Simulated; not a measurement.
# Tl2PtF6 (started from the K2PtCl6 type) (Fm-3m): how robust is the cRPA U?, part 2 of 2

Aim: hold the target of a cRPA run on Tl2PtF6 (started from the K2PtCl6 type) (Fm-3m) and move one thing at a time.

Constrained RPA on PBE, plane waves, PAW.

So far. Step 4 (Changed: accuracy high): On the Pt eg shell, screening brings the on-site interaction from 11.5 eV down to U = 4.54 eV. Step 5 (Changed: accuracy low): On the Pt eg shell, screening brings the on-site interaction from 11.5 eV down to U = 4.54 eV.

The structure was built from a prototype and need not be the compound's stable phase.

## 7. Changed: volume +6 %

The cell differs from the one that the last finished run ended in (a 6.266 → 6.389 Å, b 6.266 → 6.389 Å, c 6.266 → 6.389 Å).

input.yaml

```yaml
crystal:
  lattice:
    - [4.5178082667, 0.0, 4.5178082667]
    - [4.5178082667, 4.5178082667, 0.0]
    - [0.0, 4.5178082667, 4.5178082667]
  atoms:
    - { symbol: Tl, position: [0.25, 0.25, 0.25] }
    - { symbol: Tl, position: [0.75, 0.75, 0.75] }
    - { symbol: Pt, position: [0.0, 0.0, 0.0] }
    - { symbol: F, position: [0.2218631043, 0.2218631043, 0.7781368957] }
    - { symbol: F, position: [0.7781368957, 0.7781368957, 0.2218631043] }
    - { symbol: F, position: [0.2218631043, 0.7781368957, 0.2218631043] }
    - { symbol: F, position: [0.7781368957, 0.2218631043, 0.7781368957] }
    - { symbol: F, position: [0.7781368957, 0.2218631043, 0.2218631043] }
    - { symbol: F, position: [0.2218631043, 0.7781368957, 0.7781368957] }
kpoints:
  mp_grid: { grid: [4, 4, 4] }
hamiltonian:
  xc: pbe
scf:
  occupations: { method: gaussian, width: 0.08 }
  n_extra_bands: 19
  max_iter: 150
  lower_state_search: "off"
output:
  crpa:
    kmesh: [4, 4, 4]
    target_bands: [c1, c2]
    projections: [{ species: Pt, l: d, shell: 5, orbitals: [dz2, dx2-y2] }]
  local_orbitals:
    kmesh: [8, 8, 8]
    orbitals: [{ species: Pt, l: d, shell: 5, orbitals: [dz2, dx2-y2] }]
    window: { bands: [c1, c2] }
    seedname: lo
```

On the command line:

```sh
$ dft run input.yaml --threads 4 --pin off --max-ram 14745MiB --backend cpu --events-out ev --progress --plain --runs-dir out
```

Numbers of over 12 decimals in the logs are rounded to 6 here.

Output:

```text
[...]
Crystal: 9 atoms, lattice volume = 184.422 Å³
Basis set: ecut = 420 eV, 3647 PW (Γ)
Bands: 62, of which v1, the nominal top of the filled ones, is band 43 counted from 1 (42 counted from 0)
Symmetry: 48 space group operations
[...]
k-points: 8 of 64
[...]
k-point 7: bands = [... 39 lower, 1.2348, 2.5747, 2.6482, 2.6482, 5.0593, 5.2559, 6.9940, 7.4010, ... 15 higher]
[...]
χ-basis size per q: N_G = 645..684
[...]
Site 2, 5D, 2 of 5 d orbitals (Wannier functions 1, 2; wannier90's mr 1, 4):
      screened: U = 4.5920 eV, U' = 3.8104 eV, J = 0.3908 eV
      screened, to within: U = 5.5e-3 eV, U' = 5.5e-3 eV, J = 5.6e-4 eV
      bare: V = 11.4579 eV, V' = 10.0777 eV, J = 0.6901 eV
[...]
[key lines of the parts left out:]
SCF converged after 7 iterations
Free energy (F): -40259.886106 eV
Fermi energy:    3.824350 eV
```

Elapsed: 2 min, on 4 threads of Arm Neoverse V1, shared host; peak memory 1.4 GiB; 7.5 min of CPU time.

This step gave:

```yaml
u: 4.592 eV
u_prime_inter_orbital: 3.810 eV
j: 0.3908 eV
bare_v: 11.46 eV
bare_j: 0.6901 eV
stated_bound_on_u: 0.005466 eV
u_over_bare_v: 0.4008
electrons_in_the_window: 0
head_of_the_constrained_inverse_dielectric_matrix: 0.3892
least_eigenvalue_of_the_projection_s_overlap: 0.5045
target_functions: 2
bands_in_the_sums: 90
r_m_s_miss_of_the_model_bands: 2.21e-5 eV
width_of_the_target_bands: 0.3904 eV
weight_of_the_projected_orbitals_in_the_window: 0.5232
```

On the Pt eg shell, screening brings the on-site interaction from 11.5 eV down to U = 4.59 eV.

## 8. Changed: PBEsol

This step: constrained RPA on PBEsol, plane waves, PAW.

input.yaml: that of step 7 with these lines changed.

```diff
@@ -2,5 +2,5 @@
   lattice:
-    - [4.5178082667, 0.0, 4.5178082667]
-    - [4.5178082667, 4.5178082667, 0.0]
-    - [0.0, 4.5178082667, 4.5178082667]
+    - [4.4309057, 0.0, 4.4309057]
+    - [4.4309057, 4.4309057, 0.0]
+    - [0.0, 4.4309057, 4.4309057]
   atoms:
@@ -18,3 +18,3 @@
 hamiltonian:
-  xc: pbe
+  xc: pbesol
 scf:
@@ -29,6 +29 @@
     projections: [{ species: Pt, l: d, shell: 5, orbitals: [dz2, dx2-y2] }]
-  local_orbitals:
-    kmesh: [8, 8, 8]
-    orbitals: [{ species: Pt, l: d, shell: 5, orbitals: [dz2, dx2-y2] }]
-    window: { bands: [c1, c2] }
-    seedname: lo
```

Output:

```text
[...]
Crystal: 9 atoms, lattice volume = 173.983 Å³
Basis set: ecut = 420 eV, 3479 PW (Γ)
Bands: 62, of which v1, the nominal top of the filled ones, is band 43 counted from 1 (42 counted from 0)
Symmetry: 48 space group operations
[...]
k-points: 8 of 64
[...]
k-point 7: bands = [... 39 lower, 1.7830, 3.2220, 3.3050, 3.3050, 5.8702, 6.1062, 7.4595, 7.9072, ... 15 higher]
[...]
χ-basis size per q: N_G = 609..636
[...]
Site 2, 5D, 2 of 5 d orbitals (Wannier functions 1, 2; wannier90's mr 1, 4):
      screened: U = 4.4751 eV, U' = 3.7061 eV, J = 0.3845 eV
      screened, to within: U = 5.2e-3 eV, U' = 5.2e-3 eV, J = 5.5e-4 eV
      bare: V = 11.4321 eV, V' = 10.0753 eV, J = 0.6784 eV
[...]
[key lines of the parts left out:]
SCF converged after 7 iterations
Free energy (F): -39775.597236 eV
Fermi energy:    4.542228 eV
```

The job ended after 1.8 min (4 threads; peak memory 1.3 GiB; 7 min of CPU time).

This step gave:

```yaml
u: 4.475 eV
u_prime_inter_orbital: 3.706 eV
j: 0.3845 eV
bare_v: 11.43 eV
bare_j: 0.6784 eV
stated_bound_on_u: 0.005194 eV
u_over_bare_v: 0.3914
electrons_in_the_window: 0
head_of_the_constrained_inverse_dielectric_matrix: 0.3723
least_eigenvalue_of_the_projection_s_overlap: 0.4764
target_functions: 2
bands_in_the_sums: 90
width_of_the_target_bands: 0.4896 eV
weight_of_the_projected_orbitals_in_the_window: 0.5175
```

On the Pt eg shell, screening brings the on-site interaction from 11.4 eV down to U = 4.48 eV.

## 9. Side by side

Times are wall times on 4 threads of Arm Neoverse V1, shared host, good to a factor of about two.

```tsv
run	bare V (eV)	U (eV)	J (eV)	bound on U (eV)	width (eV)	time
target window	11.49	4.541	0.387	0.0053	0.49	1.9 min
2×2×2 mesh	11.52	4.515	0.385	0.0155	0.49	14 s
accuracy high	11.49	4.541	0.387	0.0008	0.49	2.1 min
accuracy low	11.49	4.540	0.387	0.0622	0.49	68 s
volume +6 %	11.46	4.592	0.391	0.0055	0.39	2 min
PBEsol	11.43	4.475	0.385	0.0052	0.49	1.8 min
```

## 10. Results

```json
{
 "target window": "U 4.54 eV, J 0.39 eV",
 "2×2×2 mesh": "U 4.52 eV, J 0.38 eV",
 "accuracy high": "U 4.54 eV, J 0.39 eV",
 "accuracy low": "U 4.54 eV, J 0.39 eV",
 "volume +6 %": "U 4.59 eV, J 0.39 eV",
 "PBEsol": "U 4.48 eV, J 0.38 eV"
}
```

In words: 2×2×2 mesh moves U by −0.03 eV at 0.12 times the time. Accuracy high moves U by +0.0003 eV (within the solver's bounds, for the mean over orbitals). Accuracy low moves U by −0.001 eV (within the solver's bounds, for the mean over orbitals). Volume +6 % moves U by +0.05 eV. PBEsol moves U by −0.07 eV. The printed bound covers the solver alone, not the mesh, and no denser mesh than the base was run. The parent state is non-magnetic and the interaction static (zero frequency); U depends on the window and the orbitals, so it belongs to this model alone. Spin-orbit coupling, which is strong for atoms this heavy, is left out.

[Paths, hosts, dates, memory and timing lines, banners, echoed tables and standing remarks are left out of the program output.]

[Logs are printed without paths, hosts, clocks, repeated set-up lines and the standing remarks that a program may print on its own settings, such as how far it seeks lower states.]

[Runs of the session that timed out or met a known fault of the program may be left out.]

[Hosts, paths, dates, database ids (printed as entryN), source tags and the programs' standing remarks are cut or masked in the printed files.]
